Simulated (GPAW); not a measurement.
Planning a run of GPAW 26.7.0 on SnS (puckered monolayer (GeS type)). The input:

```python
import json
import numpy as np
from gpaw.mpi import world
from gpaw.response.g0w0 import G0W0

gw = G0W0('full.gpw',
    filename='gw',
    kpts=[0, 24],
    bands=(18, 22),
    ecut=24,
    nbands=57,
    truncation='2D',
    integrate_gamma='sphere',
    q0_correction=True,
    frequencies={'type': 'nonlinear', 'domega0': 0.15, 'omega2': 15.0},
    eta=0.1,
    nblocksmax=True)
gw.calculate()
res = {mode: {k: v for k, v in r.items() if k != 'sigma_eskwn'}
       for mode, r in gw.all_results.items()}

if world.rank == 0:
    with open('result.json', 'w') as f:
        json.dump(res, f, default=lambda x: x.tolist())
```

```sh
mpirun -n 16 gpaw python run.py
```

The stored states that it reads are on a 10×10×1 mesh. The cell holds 4 atoms: 2 Sn and 2 S. Cell: a = 4.024 Å, b = 3.977 Å, c = 13.400 Å, α = 90.0°, β = 90.0°, γ = 90.0°. Vacuum lies along c.

How long will it take on 16 MPI ranks of Arm Neoverse V2, shared host, and how much memory?

It took 87 s; on shared hardware allow 43 s to 2.9 min. Peak host memory was 5.4 GiB.

The screening grows as filled bands × empty bands × pairs of k points, times the square of the screening basis for the matrix.

[Paths, hosts, dates, memory and timing lines, banners, echoed tables and standing remarks are left out of the program output.]

[Logs are printed without paths, hosts, clocks, repeated set-up lines and the standing remarks that a program may print on its own settings, such as how far it seeks lower states.]

[Runs of the session that timed out or met a known fault of the program may be left out.]

[Hosts, paths, dates, database ids (printed as entryN), source tags and the programs' standing remarks are cut or masked in the printed files.]
